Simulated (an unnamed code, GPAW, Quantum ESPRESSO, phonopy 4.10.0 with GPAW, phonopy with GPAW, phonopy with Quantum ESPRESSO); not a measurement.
# Sb (P-3m1): frozen phonons in the unit cell, part 2 of 2

Wanted: relaxed cell and Γ modes of Sb (P-3m1), from more than one program.

Quantum ESPRESSO 7.5; DFT LDA, plane waves, GBRV ultrasoft pseudopotentials (first level; the others are named where they enter).

So far, highest optical zone-centre mode (no LO-TO term) (cm⁻¹): step 5 (force constants by phonopy, Quantum ESPRESSO LDA (own cell)) 208; step 8 (force constants by phonopy, GPAW LDA) 208.

## (10) Relaxing the atoms, GPAW LDA szp(dzp)

The cell is kept, and the atoms are brought to rest at this level, so that the force constants belong to its own geometry. Atomic orbitals (szp(dzp)) on a grid make a smaller and less complete basis than plane waves.

This step: DFT LDA, scalar-relativistic, numerical atomic orbitals (szp(dzp)), GPAW PAW setups (GPAW 26.7.0).

Contents of relax.py:

```python
import os
import numpy as np
from ase.io import read, write
from gpaw import GPAW, FermiDirac
from ase.constraints import FixSymmetry
from ase.optimize import BFGS

def calculator(label):
    return GPAW(mode='lcao', basis='szp(dzp)', h=0.14, xc='LDA', kpts={'size': (9, 9, 1), 'gamma': True},
                occupations=FermiDirac(0.01), convergence={'density': 1e-7}, maxiter=200, txt=label + '.txt')

atoms = read('POSCAR')
atoms.set_constraint(FixSymmetry(atoms, symprec=1e-3))
atoms.calc = calculator('relax')
opt = BFGS(atoms, trajectory='relax.traj')
if not opt.run(fmax=0.002, steps=80):
    raise RuntimeError('relaxation not converged')
print('cell', atoms.cell.cellpar().round(4), 'volume per atom', round(atoms.get_volume() / len(atoms), 4))
```

Contents of POSCAR:

```
Sb
 1.0000000000000000
     4.0167633737931734    0.0000000000000000    0.0000000000000000
    -2.0083816868965867    3.4786191226957768    0.0000000000000000
     0.0000000000000000    0.0000000000000000   20.0000000000000000
 Sb 
   2
Direct
  0.3333333333333334  0.6666666666666666  0.5405386000000000
  0.6666666666666666  0.3333333333333334  0.4594614000000000
```

Launch:

```console
$ mpirun -n 2 gpaw python relax.py
```

Log:

```text
[clock times left out]
Step          Energy          fmax
BFGS:    0       -8.227649        0.586045
BFGS:    1       -8.235874        0.399549
BFGS:    2       -8.243655        0.040960
BFGS:    3       -8.243742        0.001439
cell [  4.0168   4.0168  20.      90.      90.     120.    ] volume per atom 139.7279
cell [  4.0168   4.0168  20.      90.      90.     120.    ] volume per atom 139.7279
```

Relaxation path:

```tsv
step	energy less that of the first step (eV)	largest force (eV/Å)
1	0.0000	0.5860
2	-0.0082	0.3995
3	-0.0160	0.0410
4	-0.0161	0.0014
```

The atoms that moved most (Å):

```tsv
atom	dx	dy	dz	length
Sb1	0.000	0.000	0.028	0.028
Sb2	0.000	0.000	-0.028	0.028
```

The relaxed structure:

```cif
data_structure
_symmetry_space_group_name_H-M 'P 1'
_symmetry_Int_Tables_number 1
_cell_length_a 4.0168
_cell_length_b 4.0168
_cell_length_c 20.0000
_cell_angle_alpha 90.000
_cell_angle_beta 90.000
_cell_angle_gamma 120.000
_cell_volume 279.46
loop_
_atom_site_label
_atom_site_type_symbol
_atom_site_fract_x
_atom_site_fract_y
_atom_site_fract_z
_atom_site_occupancy
Sb1 Sb 0.33333 0.66667 0.54196 1
Sb2 Sb 0.66667 0.33333 0.45804 1
```

The free energy falls by 8.0 meV an atom, and the optimiser's largest gradient ends at 0.001 eV/Å.

## (11) Forces on displaced atoms, GPAW LDA szp(dzp)

In this tall cell the chosen directions point almost along c, so the in-plane shifts are only some thousandths of an Å and the in-plane and shear modes carry more noise.

Contents of forces.py:

```python
import os
import numpy as np
from ase.io import read, write
from gpaw import GPAW, FermiDirac
from glob import glob
from ase.parallel import parprint, world

def calculator(label):
    return GPAW(mode='lcao', basis='szp(dzp)', h=0.14, xc='LDA', kpts={'size': (9, 9, 1), 'gamma': True},
                occupations=FermiDirac(0.01), convergence={'density': 1e-7}, maxiter=200, txt=label + '.txt')

forces = []
for name in sorted(glob('POSCAR-*')):
    atoms = read(name, format='vasp')
    atoms.calc = calculator(name.replace('POSCAR', 'disp'))
    forces.append(atoms.get_forces())
    parprint(name, 'energy', round(atoms.get_potential_energy(), 6), 'eV  largest force', round(float(abs(forces[-1]).max()), 5), 'eV/A', flush=True)
if world.rank == 0:
    np.save('forces.npy', np.array(forces))
```

Changes to POSCAR since step 10:

```diff
@@ -8,3 +8,3 @@
 Direct
-  0.3333333333333334  0.6666666666666666  0.5405386000000000
-  0.6666666666666666  0.3333333333333334  0.4594614000000000
+  0.3333333333333333  0.6666666666666666  0.5419565000000000
+  0.6666666666666666  0.3333333333333333  0.4580435000000000
```

Contents of displace.py:

```python
import phonopy
from phonopy.interface.calculator import read_crystal_structure, write_supercells_with_displacements

cell, info = read_crystal_structure('POSCAR', interface_mode='vasp')
ph = phonopy.Phonopy(cell, supercell_matrix=[1, 1, 1], primitive_matrix='P')
ph.generate_displacements(distance=0.02)
write_supercells_with_displacements('vasp', ph.supercell, ph.supercells_with_displacements)
ph.save('phonopy_disp.yaml')
print(len(ph.supercells_with_displacements), 'displaced supercells of', len(ph.supercell), 'atoms')
```

Launch:

```console
$ python displace.py
$ mpirun -n 2 gpaw python forces.py
```

Log:

```text
POSCAR-001 energy -8.241871 eV  largest force 0.20113 eV/A
POSCAR-002 energy -8.241961 eV  largest force 0.20942 eV/A
```

Worked out from the results:

```yaml
net_force_left_over_by_displaced_cell: 0.00518, 0.03001 eV/Å
```

The largest force component is 0.21 eV/Å. The forces don't sum to zero: up to 0.030 eV/Å is left over, a ripple of the grid that the frequencies inherit.

## (12) Force constants by phonopy, GPAW LDA szp(dzp)

Contents of phonons.py:

```python
import numpy as np
import phonopy

ph = phonopy.load('phonopy_disp.yaml', produce_fc=False, is_nac=False)
f = np.load('forces.npy')
ph.forces = f - f.mean(axis=1, keepdims=True)
ph.produce_force_constants()
ph.symmetrize_force_constants()
ph.run_qpoints([[0, 0, 0]])
print('THz', np.round(ph.qpoints.frequencies[0], 3))
ph.set_irreps([0, 0, 0], degeneracy_tolerance=0.05)
ph.show_irreps()
```

Launch:

```console
$ python phonons.py
```

Log:

```text
THz [0.    0.    0.    5.155 5.155 6.342]

-------------------------------
  Irreducible representations
-------------------------------
q-point: [0. 0. 0.]
Point group: -3m
Point group at q-point: -3m

Original rotation matrices:

     1         2         3         4         5         6
 --------  --------  --------  --------  --------  --------
  1  0  0  -1  0  0   0 -1  0   0  1  0  -1  1  0   1 -1  0
  0  1  0   0 -1  0   1 -1  0  -1  1  0  -1  0  0   1  0  0
  0  0  1   0  0 -1   0  0  1   0  0 -1   0  0  1   0  0 -1

     7         8         9        10        11        12
 --------  --------  --------  --------  --------  --------
[...]
Transformation matrix:

 1.000  0.000  0.000
 0.000  1.000  0.000
 0.000  0.000  1.000

Rotation matrices after transformation matrix:

     E         i        C3        S6        C3        S6
 --------  --------  --------  --------  --------  --------
[...]
C2'       sgd       C2'       sgd       C2'       sgd
 --------  --------  --------  --------  --------  --------
[...]
1  0  0  -1  0  0   0 -1  0   0  1  0  -1  1  0   1 -1  0
  0  0 -1   0  0  1   0  0 -1   0  0  1   0  0 -1   0  0  1

Character table:

  1 (  -0.000): Not found. Try adjusting tolerance value in IRREPS.
    ( 3,   0.0) ( 3, 180.0) ( 0,   0.0) ( 0,   0.0) ( 0,   0.0) ( 0,   0.0)
    ( 1, 180.0) ( 1,   0.0) ( 1, 180.0) ( 1,   0.0) ( 1, 180.0) ( 1,   0.0)

  4 (   5.155): Eg
    ( 2,   0.0) ( 2,   0.0) ( 1, 180.0) ( 1, 180.0) ( 1, 180.0) ( 1, 180.0)
    ( 0,   0.0) ( 0,   0.0) ( 0,   0.0) ( 0,   0.0) ( 0,   0.0) ( 0,   0.0)

  6 (   6.342): A1g
    ( 1,   0.0) ( 1,   0.0) ( 1,   0.0) ( 1,   0.0) ( 1,   0.0) ( 1,   0.0)
    ( 1,   0.0) ( 1,   0.0) ( 1,   0.0) ( 1,   0.0) ( 1,   0.0) ( 1,   0.0)
```

Worked out from the results:

| Property | Result |
| --- | --- |
| highest optical zone-centre mode (no LO-TO term) | 211.6 cm⁻¹ |
| lowest optical zone-centre mode | 172.0 cm⁻¹ |

No LO-TO term; unit eigenvectors of the mass-weighted matrix. Modes at Γ:

```tsv
mode	frequency (cm⁻¹)
1	0.0
2	0.0
3	0.0
4	172.0
5	172.0
6	211.6
```

The highest optical mode goes from 208 cm⁻¹ in the first level to 212 cm⁻¹ in the same cell.

## (13) Side by side: Quantum ESPRESSO LDA GBRV ultrasoft 40 (own cell) and GPAW LDA szp(dzp)

Modes are paired by rank here, not by symmetry.

Numbers from this step:

```
root-mean-square difference : 3.11 cm⁻¹
largest difference          : 3.31 cm⁻¹
```

Mode numbers are those of the first run; the acoustic modes at Γ are left out. Frequencies side by side, by row:

```tsv
q (reciprocal lattice)	mode	Quantum ESPRESSO LDA GBRV ultrasoft 40 (own cell) (cm⁻¹)	GPAW LDA szp(dzp) (cm⁻¹)
0 0 0	4	168.9	172
0 0 0	5	168.9	172
0 0 0	6	208.2	211.6
```

The largest difference on the solved modes is 3.3 cm⁻¹, 1.6 % of the first level's highest frequency, between 208 and 212 cm⁻¹ as paired by rank.

## (14) All levels side by side

Results are set side by side.

Optical modes at the zone centre, no LO-TO term. Levels:

```tsv
level	volume (Å³/atom)	highest (cm⁻¹)	median (cm⁻¹)	lowest optical (cm⁻¹)	imaginary modes
Quantum ESPRESSO LDA GBRV ultrasoft 40 (own cell)	139.7	208.2	168.9	168.9	0
GPAW LDA 600	139.7	207.7	166.7	166.7	0
GPAW LDA szp(dzp)	139.7	211.6	172	172	0
```

The highest mode spans 207.7 to 211.6 cm⁻¹ over the rows.

## (15) Outcome

| Quantity | Value |
| --- | --- |
| space group after relaxation | P-3m1 |
| highest and lowest optical mode, Quantum ESPRESSO LDA GBRV ultrasoft 40 (own cell) | 208 and 169 cm⁻¹ |
| highest and lowest optical mode, GPAW LDA 600 | 208 and 167 cm⁻¹ |
| highest and lowest optical mode, GPAW LDA szp(dzp) | 212 and 172 cm⁻¹ |
| highest optical zone-centre mode (no LO-TO term) (first level) | 208.2 cm⁻¹ |

What this shows: With Quantum ESPRESSO LDA the optical modes of Sb at the zone centre run from 169 to 208 cm⁻¹, so it is stable at Γ. In the first level's cell, GPAW LDA 600 misses Quantum ESPRESSO LDA GBRV ultrasoft 40 by 0.90 %, and GPAW LDA szp(dzp), the farthest, misses it by 1.5 % of its highest frequency (root mean square). GPAW LDA 600 and GPAW LDA szp(dzp) stand 2.3 % apart by the same measure. The forces of GPAW LDA szp(dzp) don't sum to zero, a ripple of the grid, which takes part in the differences above. Where modes are paired by rank, a crossing of modes can hide larger changes than these shares show. No row of the table has an imaginary mode at the zone centre; other wavevectors were not solved. These are harmonic frequencies at zero temperature: anharmonic shifts and linewidths and thermal expansion are left out. Spin-orbit coupling is left out, which can matter for the heavy elements here. The sheet is repeated along c with vacuum between and no cut of the Coulomb interaction. The unnamed code's run uses PAW files made for PBE under another functional. The sheet was typed on a prototype.

[Host names and launcher messages were left out of these logs when they were recorded.]

[Logs are printed without paths, hosts, clocks, repeated set-up lines and the standing remarks that a program may print on its own settings, such as how far it seeks lower states.]

[Hosts, paths, dates, database ids (printed as entryN), source tags and the programs' standing remarks are cut or masked in the printed files.]
